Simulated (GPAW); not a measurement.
## Si/Au(100): work function by functional and basis

How far do functional and basis move the work function of Si/Au(100)?

Main program and level: GPAW 26.7.0; GPAW, PAW setups; slab in vacuum, relaxation, in the first sound run; inputs show where later runs differ.

## Step 1: The structure

The cell holds 5 atoms: 4 Au and 1 Si. Its edges and angles: a = 2.885 Å, b = 2.885 Å, c = 23.721 Å, α = 90.0°, β = 90.0°, γ = 90.0°. Vacuum lies along c.

## Step 2: Relaxing the atoms

Forces are removed first; all later runs use this geometry. The lowest 2 atoms are held at bulk positions and keep their forces.

Contents of run.py:

```python
import json
import numpy as np
from ase import Atoms
from ase.constraints import FixAtoms
from ase.optimize import BFGS
from gpaw import GPAW, PW

slab = Atoms(
    ['Au', 'Au', 'Au', 'Au', 'Si'],
    positions=[
        [1.44250, 1.44250, 8.00000],
        [0.00000, 0.00000, 10.04000],
        [1.44250, 1.44250, 12.08000],
        [0.00000, 0.00000, 14.12000],
        [1.44250, 1.44250, 15.72145]],
    cell=[[2.885, 0.0, 0.0], [0.0, 2.885, 0.0], [0.0, 0.0, 23.72145]],
    pbc=[True, True, False])

slab.calc = GPAW(mode=PW(400), xc='PBE', kpts={'size': (11, 11, 1), 'gamma': True},
                 occupations={'name': 'fermi-dirac', 'width': 0.1}, nbands='200%',
                 convergence={'density': 1e-05}, maxiter=200,
                 poissonsolver={'dipolelayer': 'xy'},
                 symmetry={'tolerance': 1e-3, 'extra_ids': [1, 1, 0, 0, 0]}, txt='slab.txt')
result = {}
slab.set_constraint(FixAtoms([0, 1]))
path = []
opt = BFGS(slab, maxstep=0.2)
opt.attach(lambda: path.append((slab.get_potential_energy(), slab.positions.tolist(), slab.get_forces().tolist())))
result['relaxed'] = bool(opt.run(fmax=0.03, steps=40))
result['path'] = path
energy = slab.get_potential_energy()
fermi = slab.calc.get_fermi_level()
v = slab.calc.get_electrostatic_potential().mean((0, 1)) - fermi
n = slab.calc.get_pseudo_density().mean((0, 1))
L = slab.cell[2, 2]
z = np.arange(len(v)) * L / len(v)
low, high = slab.positions[:, 2].min(), slab.positions[:, 2].max()
below, above = np.interp([low - 5.8, high + 5.8], z, v)
slopes = [np.interp(x, z, np.gradient(v, z)) for x in (low - 5.8, high + 5.8)]
eps = np.array([[slab.calc.get_eigenvalues(k, s) for k in range(len(slab.calc.get_ibz_k_points()))]
                for s in range(slab.calc.get_number_of_spins())]) - fermi
top, bottom = eps[eps < 0].max(), eps[eps > 0].min()
dipole = slab.get_dipole_moment()[2]
print(f'energy {energy:.4f} eV, Fermi level {fermi:.4f} eV, dipole {dipole:.5f} e A')
print(f'potential 5.8 A off the faces, from the Fermi level: lower {below:.4f} eV, upper {above:.4f} eV')
print(f'slope of the potential there: lower {slopes[0]:.5f}, upper {slopes[1]:.5f} eV/A')
print(f'nearest levels on the mesh: {top:.4f} and {bottom:.4f} eV')
print('magnetic moment', round(slab.get_magnetic_moment(), 3))
result.update(energy=energy, fermi=fermi, dipole=dipole, below=below, above=above, slopes=slopes, edges=[top, bottom],
              z=z.tolist(), v=v.tolist(), n=n.tolist(), positions=slab.positions.tolist(),
              forces=slab.get_forces(apply_constraint=False).tolist(), moments=slab.get_magnetic_moments().tolist())
json.dump(result, open('result.json', 'w'))
```

On the command line:

```bash
OMP_NUM_THREADS=1 OPENBLAS_NUM_THREADS=1 python run.py
```

Output:

```text
Step          Energy          fmax
BFGS:    0      -16.347692        1.322656
BFGS:    1      -16.374390        1.181903
BFGS:    2      -16.482372        0.441591
BFGS:    3      -16.493192        0.516899
BFGS:    4      -16.505563        0.548480
BFGS:    5      -16.525547        0.521800
BFGS:    6      -16.559037        0.565335
BFGS:    7      -16.595728        0.493205
BFGS:    8      -16.620824        0.330728
BFGS:    9      -16.628854        0.198292
BFGS:   10      -16.630161        0.144588
BFGS:   11      -16.631172        0.098488
BFGS:   12      -16.631940        0.049384
BFGS:   13      -16.632367        0.020641
energy -16.5957 eV, Fermi level 1.1691 eV, dipole 0.01126 e A
potential 5.8 A off the faces, from the Fermi level: lower 5.1830 eV, upper 4.9324 eV
slope of the potential there: lower -0.00001, upper 0.00002 eV/A
nearest levels on the mesh: -0.0654 and 0.0115 eV
magnetic moment 0.0
```

Elapsed: 20 min, on 1 thread of Arm Neoverse V1, shared host; peak memory 0.24 GiB.

The steps of the relaxation:

```
step  energy less that of the first step (eV)  largest force (eV/Å)
   1                                   0.0000                1.3227
   2                                  -0.0267                1.1819
   3                                  -0.1348                0.4416
   4                                  -0.1459                0.5169
   5                                  -0.1586                0.5485
   6                                  -0.1792                0.5218
   7                                  -0.2136                0.5653
   8                                  -0.2511                0.4932
   9                                  -0.2763                0.3307
  10                                  -0.2840                0.1983
  11                                  -0.2851                0.1446
  12                                  -0.2859                0.0985
  13                                  -0.2866                0.0494
  14                                  -0.2871                0.0206
```

The atoms that moved most (Å):

```
atom     dx     dy     dz  length
 Si5  0.000  0.000  0.580   0.580
 Au4  0.000  0.000  0.330   0.330
 Au3  0.000  0.000  0.132   0.132
```

The relaxed structure:

```cif
data_structure
_symmetry_space_group_name_H-M 'P 1'
_symmetry_Int_Tables_number 1
_cell_length_a 2.8850
_cell_length_b 2.8850
_cell_length_c 23.7215
_cell_angle_alpha 90.000
_cell_angle_beta 90.000
_cell_angle_gamma 90.000
_cell_volume 197.44
loop_
_atom_site_label
_atom_site_type_symbol
_atom_site_fract_x
_atom_site_fract_y
_atom_site_fract_z
_atom_site_occupancy
Au1 Au 0.50000 0.50000 0.33725 1
Au2 Au 0.00000 0.00000 0.42325 1
Au3 Au 0.50000 0.50000 0.51482 1
Au4 Au 0.00000 0.00000 0.60915 1
Si5 Si 0.50000 0.50000 0.68719 1
```

This step gave:

```
dipole along the normal                    : 0.01126 e·Å
levels nearest the Fermi level on the mesh : -0.06539, 0.01153 eV from the Fermi level
upper work function                        : 4.932 eV
lower work function                        : 5.183 eV
```

The electrostatic potential energy of an electron (without an applied field's), less the Fermi level, planar mean oscillates, so the rows of the table below give means over windows of 2.12 Å about each position, cut where the curve ends. Its maxima inside the range that stand out by 2 % of the span (Å: eV): 9.0: -1.29, 11.1: -0.254, 13.3: 0.0163, 15.5: -3.56. Its minima: 8.0: -19.3, 10.1: -19.7, 12.2: -19.6, 14.4: -20.2, 16.3: -15.4.

Electrostatic potential energy of an electron (without an applied field's), less the Fermi level, planar mean against z; means over each step:

```
z (Å)  electrostatic potential energy of an electron (without an applied field's), less the Fermi level, planar mean (eV)
 1.06                                                                                                                5.17
 3.18                                                                                                                5.18
 5.30                                                                                                                5.09
 7.42                                                                                                               -6.64
 9.54                                                                                                               -9.66
11.66                                                                                                               -8.93
13.78                                                                                                               -8.85
15.90                                                                                                               -8.74
18.02                                                                                                                3.49
20.14                                                                                                                4.93
22.26                                                                                                                4.93
```

The pseudo valence density, planar mean by z:

z (Å), pseudo valence density, planar mean (e/Å³) and a bar from the least value:
```
     0.00       0.00 
     0.64       0.00 
     1.27       0.00 
     1.91       0.00 
     2.54       0.00 
     3.18       0.00 
     3.81       0.00 
     4.45       0.00 
     5.08       0.00 
     5.72       0.00 
     6.35       0.02 #
     6.99       0.17 #####
     7.62       0.71 ####################
     8.26       0.89 #########################
     8.90       0.35 ##########
     9.53       0.57 ################
    10.17       1.06 ##############################
    10.80       0.37 ##########
    11.44       0.36 ##########
    12.07       1.04 ##############################
    12.71       0.57 ################
    13.34       0.25 #######
    13.98       0.59 #################
    14.61       1.02 #############################
    15.25       0.40 ###########
    15.88       0.27 ########
    16.52       0.22 ######
    17.16       0.15 ####
    17.79       0.04 #
    18.43       0.01 
    19.06       0.00 
    19.70       0.00 
    20.33       0.00 
    20.97       0.00 
    21.60       0.00 
    22.24       0.00 
    22.87       0.00 
    23.51       0.00
```

The relaxation lowered the energy of the cell by 0.287 eV (energies extrapolated to zero smearing; the optimiser's log prints free energies). The largest force left on a free atom is 0.021 eV/Å.

## Step 3: The slab's potential

With the geometry fixed, the planar mean of the potential gives the vacuum level on each side.

This step: GPAW, PAW setups; slab in vacuum (GPAW 26.7.0).

Changes to run.py since step 2:

```diff
@@ -3,4 +3,2 @@
 from ase import Atoms
-from ase.constraints import FixAtoms
-from ase.optimize import BFGS
 from gpaw import GPAW, PW
@@ -12,5 +10,5 @@
         [0.00000, 0.00000, 10.04000],
-        [1.44250, 1.44250, 12.08000],
-        [0.00000, 0.00000, 14.12000],
-        [1.44250, 1.44250, 15.72145]],
+        [1.44250, 1.44250, 12.21224],
+        [-0.00000, 0.00000, 14.45003],
+        [1.44250, 1.44250, 16.30109]],
     cell=[[2.885, 0.0, 0.0], [0.0, 2.885, 0.0], [0.0, 0.0, 23.72145]],
@@ -22,10 +20,4 @@
                  poissonsolver={'dipolelayer': 'xy'},
-                 symmetry={'tolerance': 1e-3, 'extra_ids': [1, 1, 0, 0, 0]}, txt='slab.txt')
+                 symmetry={'tolerance': 1e-3}, txt='slab.txt')
 result = {}
-slab.set_constraint(FixAtoms([0, 1]))
-path = []
-opt = BFGS(slab, maxstep=0.2)
-opt.attach(lambda: path.append((slab.get_potential_energy(), slab.positions.tolist(), slab.get_forces().tolist())))
-result['relaxed'] = bool(opt.run(fmax=0.03, steps=40))
-result['path'] = path
 energy = slab.get_potential_energy()
```

Output:

```text
energy -16.5957 eV, Fermi level 1.1689 eV, dipole 0.01123 e A
potential 5.8 A off the faces, from the Fermi level: lower 5.1832 eV, upper 4.9328 eV
slope of the potential there: lower -0.00001, upper 0.00001 eV/A
nearest levels on the mesh: -0.0654 and 0.0116 eV
magnetic moment 0.0
```

It took 96 s on 1 thread; peak memory 0.24 GiB.

This step gave:

```
dipole along the normal                    : 0.01123 e·Å
levels nearest the Fermi level on the mesh : -0.06542, 0.01163 eV from the Fermi level
upper work function                        : 4.933 eV
```

The electrostatic potential energy of an electron (without an applied field's), less the Fermi level, planar mean oscillates, so the rows of the table below give means over windows of 2.12 Å about each position, cut where the curve ends. Its maxima inside the range that stand out by 2 % of the span (Å: eV): 9.0: -1.29, 11.1: -0.254, 13.3: 0.0161, 15.5: -3.56. Its minima: 8.0: -19.3, 10.1: -19.7, 12.2: -19.6, 14.4: -20.2, 16.3: -15.4.

The electrostatic potential energy of an electron (without an applied field's), less the Fermi level, planar mean by z; means over each step:

```csv
z (Å),"electrostatic potential energy of an electron (without an applied field's), less the Fermi level, planar mean (eV)"
1.06,5.17
3.18,5.18
5.30,5.09
7.42,-6.64
9.54,-9.66
11.66,-8.93
13.78,-8.85
15.90,-8.74
18.02,3.49
20.14,4.93
22.26,4.93
```

The pseudo valence density, planar mean by z:

z (Å), pseudo valence density, planar mean (e/Å³) and a bar from the least value:
```
     0.00       0.00 
     0.64       0.00 
     1.27       0.00 
     1.91       0.00 
     2.54       0.00 
     3.18       0.00 
     3.81       0.00 
     4.45       0.00 
     5.08       0.00 
     5.72       0.00 
     6.35       0.02 #
     6.99       0.17 #####
     7.62       0.71 ####################
     8.26       0.89 #########################
     8.90       0.35 ##########
     9.53       0.57 ################
    10.17       1.06 ##############################
    10.80       0.37 ##########
    11.44       0.36 ##########
    12.07       1.04 ##############################
    12.71       0.57 ################
    13.34       0.25 #######
    13.98       0.59 #################
    14.61       1.02 #############################
    15.25       0.40 ###########
    15.88       0.27 ########
    16.52       0.22 ######
    17.16       0.15 ####
    17.79       0.04 #
    18.43       0.01 
    19.06       0.00 
    19.70       0.00 
    20.33       0.00 
    20.97       0.00 
    21.60       0.00 
    22.24       0.00 
    22.87       0.00 
    23.51       0.00
```

Force by atom:

```
atom  x (eV/Å)  y (eV/Å)  z (eV/Å)   size
 Au1     0.000     0.000    -0.445  0.445
 Au2     0.000     0.000     0.428  0.428
 Au3     0.000     0.000     0.003  0.003
 Au4     0.000     0.000    -0.007  0.007
 Si5     0.000     0.000     0.021  0.021
```

The potential is flat to 1.3e-5 eV/Å where it is read, so the vacuum is wide enough.

## Step 4: Self-consistent run: xc = "RPBE"

The same geometry under RPBE, to see how far the functional moves the levels against the vacuum.

Changes to run.py since step 3:

```diff
@@ -16,3 +16,3 @@
 
-slab.calc = GPAW(mode=PW(400), xc='PBE', kpts={'size': (11, 11, 1), 'gamma': True},
+slab.calc = GPAW(mode=PW(400), xc='RPBE', kpts={'size': (11, 11, 1), 'gamma': True},
                  occupations={'name': 'fermi-dirac', 'width': 0.1}, nbands='200%',
```

Output:

```text
energy -14.0853 eV, Fermi level 1.2860 eV, dipole 0.00564 e A
potential 5.8 A off the faces, from the Fermi level: lower 4.9986 eV, upper 4.8696 eV
slope of the potential there: lower -0.00001, upper 0.00002 eV/A
nearest levels on the mesh: -0.0015 and 0.0550 eV
magnetic moment 0.0
```

It took 96 s on 1 thread; peak memory 0.24 GiB.

Numbers from this step:

```yaml
dipole_along_the_normal: 0.005639 e·Å
levels_nearest_the_fermi_level_on_the_mesh: -0.001498, 0.05498 eV from the Fermi level
upper_work_function: 4.870 eV
lower_work_function: 4.999 eV
```

The electrostatic potential energy of an electron (without an applied field's), less the Fermi level, planar mean oscillates, so the rows of the table below give means over windows of 2.12 Å about each position, cut where the curve ends. Its maxima inside the range that stand out by 2 % of the span (Å: eV): 9.0: -1.43, 11.1: -0.388, 13.3: -0.116, 15.5: -3.66. Its minima: 8.0: -19.4, 10.1: -19.8, 12.2: -19.7, 14.4: -20.3, 16.3: -15.5.

Electrostatic potential energy of an electron (without an applied field's), less the Fermi level, planar mean against z; means over each step:

| z (Å) | electrostatic potential energy of an electron (without an applied field's), less the Fermi level, planar mean (eV) |
| --- | --- |
| 1.06 | 4.99 |
| 3.18 | 5.00 |
| 5.30 | 4.90 |
| 7.42 | -6.77 |
| 9.54 | -9.77 |
| 11.66 | -9.04 |
| 13.78 | -8.95 |
| 15.90 | -8.83 |
| 18.02 | 3.43 |
| 20.14 | 4.86 |
| 22.26 | 4.87 |

The pseudo valence density, planar mean oscillates, so the rows of the table below give means over windows of 2.12 Å about each position, cut where the curve ends. Its maxima inside the range that stand out by 2 % of the span (Å: e/Å³): 8.0: 1.10, 10.0: 1.09, 12.3: 1.10, 14.4: 1.11, 16.7: 0.232. Its minima: 9.1: 0.340, 11.2: 0.287, 13.3: 0.254, 16.3: 0.207.

Pseudo valence density, planar mean against z; means over each step:

z (Å), pseudo valence density, planar mean (e/Å³) and a bar:
```
     3.18       0.00 
     5.30       0.00 
     7.42       0.51 ########################
     9.54       0.64 ##############################
    11.66       0.61 ############################
    13.78       0.59 ############################
    15.90       0.31 ###############
    18.02       0.05 ##
    20.14       0.00 
    22.26       0.00
```

Force by atom:

| atom | x (eV/Å) | y (eV/Å) | z (eV/Å) | size |
| --- | --- | --- | --- | --- |
| Au1 | 0.000 | 0.000 | -0.649 | 0.649 |
| Au2 | 0.000 | 0.000 | 0.448 | 0.448 |
| Au3 | 0.000 | 0.000 | 0.015 | 0.015 |
| Au4 | 0.000 | 0.000 | 0.018 | 0.018 |
| Si5 | 0.000 | 0.000 | 0.168 | 0.168 |

The upper face's work function is 4.870 eV, against 4.933 eV in the first plane-wave PBE run at this geometry.

## Step 5: OptPBE vdW: xc = "optPBE-vdW"

The same geometry under optPBE-vdW, to see how far the functional moves the levels against the vacuum (the van der Waals functionals take revPBE setups).

Changes to run.py since step 4:

```diff
@@ -16,3 +16,3 @@
 
-slab.calc = GPAW(mode=PW(400), xc='RPBE', kpts={'size': (11, 11, 1), 'gamma': True},
+slab.calc = GPAW(mode=PW(400), xc='optPBE-vdW', kpts={'size': (11, 11, 1), 'gamma': True},
                  occupations={'name': 'fermi-dirac', 'width': 0.1}, nbands='200%',
```

Output:

```text
energy -86.6011 eV, Fermi level 1.1022 eV, dipole 0.01237 e A
potential 5.8 A off the faces, from the Fermi level: lower 5.3423 eV, upper 5.0669 eV
slope of the potential there: lower -0.00002, upper 0.00002 eV/A
nearest levels on the mesh: -0.0139 and 0.0648 eV
magnetic moment 0.0
```

Elapsed: 98 s, on 1 thread; peak memory 0.35 GiB.

Numbers from this step:

```yaml
dipole_along_the_normal: 0.01237 e·Å
levels_nearest_the_fermi_level_on_the_mesh: -0.01389, 0.06476 eV from the Fermi level
upper_work_function: 5.067 eV
lower_work_function: 5.342 eV
```

The upper face's work function is 5.067 eV, against 4.933 eV in the first plane-wave PBE run at this geometry.

## Step 6: Self-consistent run: xc = "LDA"

The same geometry under LDA, to see how far the functional moves the levels against the vacuum.

Changes to run.py since step 5:

```diff
@@ -16,3 +16,3 @@
 
-slab.calc = GPAW(mode=PW(400), xc='optPBE-vdW', kpts={'size': (11, 11, 1), 'gamma': True},
+slab.calc = GPAW(mode=PW(400), xc='LDA', kpts={'size': (11, 11, 1), 'gamma': True},
                  occupations={'name': 'fermi-dirac', 'width': 0.1}, nbands='200%',
```

Output:

```text
energy -21.6028 eV, Fermi level 0.8498 eV, dipole 0.02336 e A
potential 5.8 A off the faces, from the Fermi level: lower 5.6044 eV, upper 5.0903 eV
slope of the potential there: lower -0.00001, upper 0.00001 eV/A
nearest levels on the mesh: -0.0703 and 0.0357 eV
magnetic moment 0.0
```

The job ended after 1.7 min (1 thread; peak memory 0.24 GiB).

This step gave:

| Item | Value |
| --- | --- |
| dipole along the normal | 0.02336 e·Å |
| levels nearest the Fermi level on the mesh | -0.07027, 0.03574 eV from the Fermi level |
| upper work function | 5.090 eV |
| lower work function | 5.604 eV |

The upper face's work function is 5.090 eV, against 4.933 eV in the first plane-wave PBE run at this geometry.

[end of part 1 of 2]

[Logs are printed without paths, hosts, clocks, repeated set-up lines and the standing remarks that a program may print on its own settings, such as how far it seeks lower states.]

[Hosts, paths, dates, database ids (printed as entryN), source tags and the programs' standing remarks are cut or masked in the printed files.]
